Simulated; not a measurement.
# Simulated STM of Pb(310)

Wanted: filled- and empty-state images of Pb(310).

Calculated with an electronic-structure code; plane-wave DFT, LDA, built-in PAW, in the first sound run; inputs show where later runs differ.

This is a report of a sequence of runs, with most program output left out.

## Step 1: The starting structure

The cell holds 12 atoms: 12 Pb. Its edges and angles: a = 4.950 Å, b = 7.827 Å, c = 25.609 Å, α = 90.0°, β = 90.0°, γ = 90.0°. Vacuum lies along c.

## Step 2: Relaxation

The structure is relaxed first, because levels and dipoles at a surface follow the positions of the outer atoms.

input.yaml

```yaml
crystal:
  lattice:
    - [4.95, 0.0, 0.0]
    - [0.0, 7.82663721, 0.0]
    - [0.0, 0.0, 25.6093009298]
  atoms:
    - { symbol: Pb, position: [0.5, 0.9, 0.331910661] }
    - { symbol: Pb, position: [0.0, 0.2, 0.362472359] }
    - { symbol: Pb, position: [0.5, 0.5, 0.393034057] }
    - { symbol: Pb, position: [0.0, 0.8, 0.423595755] }
    - { symbol: Pb, position: [0.5, 0.1, 0.454157453] }
    - { symbol: Pb, position: [0.0, 0.4, 0.484719151] }
    - { symbol: Pb, position: [0.5, 0.7, 0.515280849] }
    - { symbol: Pb, position: [0.0, 0.0, 0.545842547] }
    - { symbol: Pb, position: [0.5, 0.3, 0.576404245] }
    - { symbol: Pb, position: [0.0, 0.6, 0.606965943] }
    - { symbol: Pb, position: [0.5, 0.9, 0.637527641] }
    - { symbol: Pb, position: [0.0, 0.2, 0.668089339] }
kpoints:
  mp_grid: { grid: [6, 4, 1] }
hamiltonian:
  xc: lda
scf:
  occupations: { method: fermi_dirac, width: 0.1 }
  convergence: { dr2_threshold: 1.0e-08 }
efield:
  axis: 3
  dipole_correction: true
  ramp_position: 0.97
  ramp_width: 0.06
relax:
  f_tol: 0.015
  max_steps: 90
  constraints: [{ sites: [0, 1, 2, 3] }]
output:
  write_potential: true
  write_density: true
  volumetric_format: npy
```

The run is started by

```
dft run input.yaml --threads 4 --pin off --max-ram 6144MiB --backend cpu --events-out ev --progress --plain --runs-dir out
```

Elapsed: 2 min, on 4 threads of Intel Xeon Platinum 8488C (Sapphire Rapids), shared host; peak memory 2.3 GiB.

Step by step:

| step | energy less that of the first step (eV) | largest force component (eV/Å) |
| --- | --- | --- |
| 1 | 0.0000 | 0.8242 |
| 2 | -0.1929 | 0.4454 |
| 3 | -0.2983 | 0.1284 |
| 4 | -0.3405 | 0.0494 |
| 5 | -0.3431 | 0.0174 |
| 6 | -0.3436 | 0.0065 |

The run keeps the 2 symmetry operations that it works with, so distortions that break them were not tested.

The atoms that moved most (Å):

| atom | dx | dy | dz | length |
| --- | --- | --- | --- | --- |
| Pb12 | 0.000 | 0.030 | -0.574 | 0.575 |
| Pb11 | 0.000 | 0.121 | -0.367 | 0.386 |
| Pb10 | 0.000 | -0.040 | -0.301 | 0.304 |
| Pb9 | 0.000 | -0.020 | -0.241 | 0.242 |
| Pb5 | 0.000 | -0.012 | -0.241 | 0.242 |
| Pb6 | 0.000 | -0.007 | -0.236 | 0.236 |
| Pb8 | 0.000 | -0.045 | -0.214 | 0.218 |
| Pb7 | 0.000 | -0.052 | -0.040 | 0.066 |

This step gave:

```yaml
energy_at_zero_smearing: -139225.4428 eV
work_function_upper_face: 4.045 eV
work_function_lower_face: 3.999 eV
dipole_along_the_normal: -0.009725 e·Å
step_between_the_vacuum_levels: 0.04542 eV
```

The relaxation took 6 steps and lowered the energy by 0.34 eV; the largest force on the free atoms ends at 0.0065 eV/Å.

The work function of the upper face is 4.04 eV.

## Step 3: Images and spectra

This step: plane-wave DFT, LDA, built-in PAW; Tersoff-Hamann images.

In the Tersoff-Hamann model the current follows the density of the states between the Fermi level and the bias, at the tip's place. That density is a faint tail, so the mesh is dense, empty bands are added and converged tightly, and narrow windows give the spectrum.

input.yaml

```yaml
crystal:
  lattice:
    - [4.95, 0.0, 0.0]
    - [0.0, 7.82663721, 0.0]
    - [0.0, 0.0, 25.6093009298]
  atoms:
    - { symbol: Pb, position: [0.5, 0.9, 0.331910661] }
    - { symbol: Pb, position: [0.0, 0.2, 0.362472359] }
    - { symbol: Pb, position: [0.5, 0.5, 0.393034057] }
    - { symbol: Pb, position: [0.0, 0.8, 0.423595755] }
    - { symbol: Pb, position: [0.5, 0.0984892817, 0.4447371657] }
    - { symbol: Pb, position: [0.0, 0.3991096361, 0.4755154767] }
    - { symbol: Pb, position: [0.5, 0.6933805367, 0.5137020866] }
    - { symbol: Pb, position: [0.0, -0.0056957999, 0.5375014072] }
    - { symbol: Pb, position: [0.5, 0.2973867561, 0.5670003035] }
    - { symbol: Pb, position: [0.0, 0.5949323729, 0.5952138639] }
    - { symbol: Pb, position: [0.5, 0.9155007623, 0.6232163711] }
    - { symbol: Pb, position: [0.0, 0.2038681212, 0.645660805] }
kpoints:
  mp_grid: { grid: [12, 8, 1] }
hamiltonian:
  xc: lda
scf:
  occupations: { method: fermi_dirac, width: 0.05 }
  convergence: { dr2_threshold: 1.0e-09 }
  n_extra_bands: 25
efield:
  axis: 3
  dipole_correction: true
  ramp_position: 0.97
  ramp_width: 0.06
output:
  band_densities:
    - { e_range: [-0.05, 0] }
    - { e_range: [-0.4, 0] }
    - { e_range: [-1.2, 0] }
    - { e_range: [0, 0.05] }
    - { e_range: [0, 0.4] }
    - { e_range: [0, 1.2] }
    - { e_range: [-2.0, -1.8] }
    - { e_range: [-1.8, -1.6] }
    - { e_range: [-1.6, -1.4] }
    - { e_range: [-1.4, -1.2] }
    - { e_range: [-1.2, -1.0] }
    - { e_range: [-1.0, -0.8] }
    - { e_range: [-0.8, -0.6] }
    - { e_range: [-0.6, -0.4] }
    - { e_range: [-0.4, -0.2] }
    - { e_range: [-0.2, 0.0] }
    - { e_range: [0.0, 0.2] }
    - { e_range: [0.2, 0.4] }
    - { e_range: [0.4, 0.6] }
    - { e_range: [0.6, 0.8] }
    - { e_range: [0.8, 1.0] }
    - { e_range: [1.0, 1.2] }
    - { e_range: [1.2, 1.4] }
    - { e_range: [1.4, 1.6] }
    - { e_range: [1.6, 1.8] }
    - { e_range: [1.8, 2.0] }
  band_residual_tolerance: 0.0001
  dos: { projected: true, e_range: [-5, 4] }
  write_potential: true
  write_density: true
  volumetric_format: npy
```

Elapsed: 1.9 min, on 4 threads; peak memory 4.9 GiB.

This step gave:

```
energy at zero smearing        : -139225.4591 eV
work function, upper face      : 4.046 eV
work function, lower face      : 3.993 eV
dipole along the normal        : -0.01131 e·Å
decay constant at -0.05 V      : 1.090 Å⁻¹
decay constant at -0.4 V       : 1.117 Å⁻¹
decay constant at -1.2 V       : 1.151 Å⁻¹
decay constant at +0.05 V      : 1.073 Å⁻¹
decay constant at +0.4 V       : 1.053 Å⁻¹
decay constant at +1.2 V       : 1.001 Å⁻¹
step between the vacuum levels : 0.05283 eV
```

Tip height over the top atom over a1 and a2. Constant current at the density 8.380e-07 e/Å^3, sample bias +0.05 V.

Ten even steps from '_' (3.90 Å) to '@' (4.91 Å):
```
==========------------------========
------::::::::::::::::::::::::::----
....................................
____________________________________
____________________________________
____________________________________
____________________________________
......__________________________....
::::........______________........::
::::::::::..................::::::::
----------::::::......::::::--------
==========------::::::------========
++++++++++====----------====++++++++
**********++++==========++++********
########****++++++++++++++****######
%%%%%%######****++++++****######%%%%
@@@@%%%%%%####**********####%%%%%%@@
@@@@@@@@%%%%######**######%%%%@@@@@@
@@@@@@@@%%%%%%##########%%%%%%@@@@@@
@@@@@@@@@@%%%%##########%%%%@@@@@@@@
@@@@@@@@@@%%%%##########%%%%@@@@@@@@
@@@@@@@@%%%%%%##########%%%%%%@@@@@@
@@@@@@%%%%%%##############%%%%%%@@@@
%%%%%%%%%%####**********####%%%%%%%%
%%%%######********++********######%%
####********++++++++++++++********##
**++++++++++==============++++++++++
```
Columns: a1 from 0 to 0.944; rows upwards: a2 from 0 to 0.963.

Tip height over the top atom over a1 and a2. Constant current at the density 1.506e-04 e/Å^3, sample bias +0.4 V.

Values in Å, 12 rows by 16 columns, each cell a mean:
```
2.84 2.83 2.83 2.82 2.81 2.81 2.81 2.81 2.81 2.81 2.81 2.81 2.81 2.82 2.83 2.84
2.43 2.45 2.48 2.53 2.59 2.64 2.67 2.70 2.71 2.70 2.67 2.63 2.58 2.53 2.48 2.44
2.21 2.23 2.27 2.33 2.39 2.45 2.50 2.53 2.54 2.52 2.49 2.44 2.38 2.32 2.26 2.22
2.23 2.23 2.23 2.23 2.24 2.26 2.28 2.29 2.29 2.29 2.27 2.26 2.24 2.23 2.23 2.23
2.41 2.40 2.36 2.31 2.25 2.19 2.13 2.09 2.07 2.09 2.13 2.19 2.26 2.32 2.37 2.40
2.75 2.73 2.69 2.61 2.51 2.39 2.27 2.17 2.13 2.18 2.28 2.40 2.52 2.62 2.69 2.74
3.12 3.10 3.06 2.98 2.88 2.75 2.61 2.50 2.45 2.51 2.63 2.76 2.89 2.99 3.06 3.11
3.39 3.37 3.33 3.26 3.16 3.04 2.91 2.80 2.76 2.81 2.93 3.05 3.17 3.27 3.33 3.38
3.54 3.52 3.48 3.41 3.32 3.21 3.09 2.98 2.94 2.99 3.10 3.22 3.33 3.42 3.48 3.52
3.55 3.54 3.49 3.43 3.34 3.23 3.12 3.02 2.98 3.03 3.13 3.24 3.35 3.44 3.50 3.54
3.45 3.43 3.39 3.33 3.25 3.15 3.05 2.97 2.94 2.98 3.06 3.16 3.26 3.34 3.40 3.43
3.22 3.20 3.17 3.12 3.06 2.99 2.93 2.89 2.88 2.89 2.94 3.00 3.06 3.13 3.17 3.21
```
Columns: a1 from 0 to 0.944; rows upwards: a2 from 0 to 0.963.

Tip height over the top atom over a1 and a2. Constant current at the density 2.131e-05 e/Å^3, sample bias -0.05 V.

Ten even steps from '0' (2.39 Å) to '9' (3.53 Å):
```
444433333333333444
333333333333333333
222233334443333222
222233333433333222
222223333333332222
222223333333332222
222222223332222222
222222222222222222
332222211111222223
333222111111122233
333221110001112233
333322100000122333
444332100000123344
554432110001123445
665543210001234556
776654321012345667
887765431113456778
988876532123567888
999876542224567899
999887543234578899
999987643234678999
999887543234578899
999876543234567899
888876543234567888
887765432223456778
766654433233445666
555544333333344555
```
Columns: a1 from 0 to 0.944; rows upwards: a2 from 0 to 0.963.

Tip height over the top atom over a1 and a2. Constant current at the density 2.948e-06 e/Å^3, sample bias -0.4 V.

Ten even steps from '_' (4.08 Å) to '@' (4.83 Å):
```
************++++++++++++++**********
****++++++++++++++++++++++++++++++**
++++++==========================++++
====================================
------------------------------------
::::::::::::::::::::::::::::::::::::
::::::::::::::::::::::::::::::::::::
....................................
..................__................
............______________..........
::::........______________........::
::::::::....______________....::::::
------::::....__________....::::----
======----::....______....::----====
++++++====--::::......::::--====++++
******++++==--::::::::::--==++++****
######****++==----------==++****####
%%%%%%####**++====--====++**####%%%%
@@@@%%%%##****++======++****##%%%%@@
@@@@@@%%%%##**++++++++++**##%%%%@@@@
@@@@@@@@%%####**++++++**####%%@@@@@@
@@@@@@@@%%####****++****####%%@@@@@@
@@@@@@@@%%####**********####%%@@@@@@
@@@@@@%%%%####**********####%%%%@@@@
@@@@%%%%%%####**********####%%%%%%@@
%%%%%%%%####******++******####%%%%%%
##########****++++++++++****########
```
Columns: a1 from 0 to 0.944; rows upwards: a2 from 0 to 0.963.

Density over a1 and a2. Constant height 4.5 Å over the top atom, sample bias -1.2 V.

Ten even steps from '_' (0.21 × 1e-5 e/Å³) to '@' (1.36 × 1e-5 e/Å³):
```
++++++++======================++++++
==========------------------========
------------------------------------
::::::::::::::::::::::::::::::::::::
......::::::::::::::::::::::::::....
....................................
....................................
____________________________________
____________________________________
____________________________________
____________________________________
....______________________________..
........______________________......
::::......__________________......::
::::::::......__________......::::::
==------::::....______....::::------
++++====--::::..........::::--====++
****++++==--::::::..::::::--==++++**
######**++==----::::::----==++**####
%%%%%%##**++==----------==++**##%%%%
@@@@%%%%##++++==------==++++##%%%%@@
@@@@@@%%##**++==========++**##%%@@@@
@@@@@@%%##**++++======++++**##%%@@@@
@@@@%%%%##**++++======++++**##%%%%@@
%%%%%%##****++++======++++****##%%%%
######****++++++======++++++****####
******++++++==============++++++****
```
Columns: a1 from 0 to 0.944; rows upwards: a2 from 0 to 0.963.

Local density of states 4 A over the top atom against energy, zero at the Fermi level; values in e/(Å³ eV):

| energy (eV) | mean over the cell | over Pb (atom 12) |
| --- | --- | --- |
| -1.90 | 3.7e-6 | 8.1e-6 |
| -1.70 | 6.5e-6 | 1.6e-5 |
| -1.50 | 8.2e-6 | 2.0e-5 |
| -1.30 | 1.1e-5 | 2.8e-5 |
| -1.10 | 8.4e-6 | 2.7e-5 |
| -0.90 | 1.3e-5 | 3.8e-5 |
| -0.70 | 9.1e-6 | 2.0e-5 |
| -0.50 | 2.0e-5 | 3.9e-5 |
| -0.30 | 2.2e-5 | 4.8e-5 |
| -0.10 | 2.3e-5 | 6.6e-5 |
| -0.03 | 4.9e-5 | 1.3e-4 |
| 0.03 | 4.9e-5 | 1.4e-4 |
| 0.10 | 4.9e-5 | 1.4e-4 |
| 0.30 | 4.5e-5 | 1.3e-4 |
| 0.50 | 4.1e-5 | 9.6e-5 |
| 0.70 | 2.8e-5 | 5.8e-5 |
| 0.90 | 5.1e-5 | 1.3e-4 |
| 1.10 | 5.8e-5 | 1.2e-4 |
| 1.30 | 8.4e-5 | 1.7e-4 |
| 1.50 | 1.3e-4 | 2.4e-4 |
| 1.70 | 1.3e-4 | 2.6e-4 |
| 1.90 | 1.9e-4 | 3.9e-4 |

States from 0 to 1.2 eV. The planar mean of the window's density by height over the top atom:

| height over the top atom (Å) | planar mean of the window's density (e/Å³) |
| --- | --- |
| 1.50 | 0.00600 |
| 1.75 | 0.00401 |
| 2.00 | 0.00261 |
| 2.25 | 0.00166 |
| 2.50 | 0.00104 |
| 2.75 | 6.5e-4 |
| 3.00 | 4.0e-4 |
| 3.25 | 2.4e-4 |
| 3.50 | 1.5e-4 |
| 3.75 | 9.0e-5 |
| 4.00 | 5.4e-5 |
| 4.25 | 3.3e-5 |
| 4.50 | 2.0e-5 |
| 4.75 | 1.2e-5 |
| 5.00 | 7.3e-6 |
| 5.25 | 4.4e-6 |
| 5.50 | 2.7e-6 |
| 5.75 | 1.6e-6 |
| 6.00 | 9.7e-7 |
| 6.25 | 5.9e-7 |
| 6.50 | 3.6e-7 |
| 6.75 | 2.2e-7 |
| 7.00 | 1.3e-7 |
| 7.25 | 8.1e-8 |

Projected DOS per atom over height of the atomic layer and energy from the Fermi level. Layers: Pb Pb Pb Pb Pb Pb Pb Pb Pb Pb Pb Pb from below.

Ten even steps from '0' (0.00 states/eV) to '9' (1.14 states/eV), each cell a mean:
```
455665666555
454554555545
576665656565
766576566576
966676676767
866656555677
975535544677
655534334555
755333343465
956433444658
765433333566
433322223434
755454445557
676455555566
566666566565
345666666554
234556665433
122233332222
011112211110
000000000000
000000000000
000000000000
```
Columns: height of the atomic layer (Å) from 8.5 to 16.5 (not evenly spaced); rows upwards: energy from the Fermi level (eV) from -4.97 to 3.92.

Band density in the cb plane at fractional x = 0.000, with atoms of Pb within 0.2 Å of it.

Ten steps, logarithmic in the rise over the least value, from '0' (0.00 × 1e-3 Å⁻³) to '9' (6.81 × 1e-3 Å⁻³), each cell a mean:
```
00112334445555566655567864555554433211000000
00122334455666667776555655555544432210000000
00122334456776667886556666555555432210000000
00112334556777878887556666556665543210000000
00112234456787877786556666667776543210000000
00012233456787667776556777667887653210000000
00011223456677666765456887667888654211000000
00011223455666556665557897898898754211000000
00001223455555456776557898999798654211000000
00011233455555457777657898776787654321000000
00011234555555567777656788645777654321000000
00012345566554566776765677665666654321100000
00112356676654456767666555666667765432100000
00123457787654446767676445566667876542100000
00123568887656655566776445677556887653210000
00123578878757765567776545676688788753210000
00123568878877876556777666776899788753210000
00123467767878876556788777787787688653210000
00123456766788876446787777787655777543100000
00112345567788765445766776777766665432100000
00112334456666665545667875666655544321100000
```
Columns run along c (16.0 Å, from fractional 0.22 to 0.84 of the cell), rows up along b (7.8 Å). Atoms in or near the plane, at fractional coordinates: Pb at (0.36, 0.20), Pb at (0.42, 0.80), Pb at (0.48, 0.40), Pb at (0.54, 0.99), Pb at (0.60, 0.59), Pb at (0.65, 0.20).

Band density in the cb plane at fractional x = 0.000, with atoms of Pb within 0.2 Å of it.

Values in units of 1e-2 Å⁻³, 11 rows by 16 columns, each cell a mean:
```
0.0 0.1 0.2 0.4 0.4 0.6 0.6 0.5 1.0 0.6 0.4 0.4 0.2 0.0 0.0 0.0
0.0 0.0 0.1 0.3 0.6 0.7 0.9 0.5 1.0 0.7 0.5 0.3 0.1 0.0 0.0 0.0
0.0 0.0 0.1 0.3 0.7 0.7 0.9 0.4 0.7 0.7 0.8 0.5 0.1 0.0 0.0 0.0
0.0 0.0 0.1 0.2 0.5 0.7 0.7 0.4 1.0 0.9 1.1 0.9 0.2 0.0 0.0 0.0
0.0 0.0 0.1 0.2 0.3 0.4 0.7 0.4 1.2 1.5 1.3 0.9 0.2 0.0 0.0 0.0
0.0 0.0 0.1 0.3 0.4 0.5 0.8 0.6 0.9 1.0 0.7 0.6 0.2 0.0 0.0 0.0
0.0 0.1 0.4 1.0 0.7 0.4 0.8 0.8 0.4 0.6 0.8 0.8 0.4 0.1 0.0 0.0
0.0 0.1 0.9 1.5 1.0 0.7 0.7 1.0 0.5 0.6 1.1 1.0 0.8 0.1 0.0 0.0
0.0 0.1 1.1 1.7 1.5 1.2 0.6 1.0 0.8 0.9 1.1 1.6 1.1 0.2 0.0 0.0
0.0 0.1 0.8 0.9 1.2 1.2 0.4 1.0 1.2 0.9 0.8 1.0 1.0 0.2 0.0 0.0
0.0 0.1 0.4 0.7 0.9 0.6 0.3 0.7 1.1 0.5 0.8 0.9 0.5 0.1 0.0 0.0
```
Columns run along c (16.0 Å, from fractional 0.22 to 0.84 of the cell), rows up along b (7.8 Å). Atoms in or near the plane, at fractional coordinates: Pb at (0.36, 0.20), Pb at (0.42, 0.80), Pb at (0.48, 0.40), Pb at (0.54, 0.99), Pb at (0.60, 0.59), Pb at (0.65, 0.20).

(Continued in part 2 of 2.)

[Logs are printed without paths, hosts, clocks, repeated set-up lines and the standing remarks that a program may print on its own settings, such as how far it seeks lower states.]

[Hosts, paths, dates, database ids (printed as entryN), source tags and the programs' standing remarks are cut or masked in the printed files.]
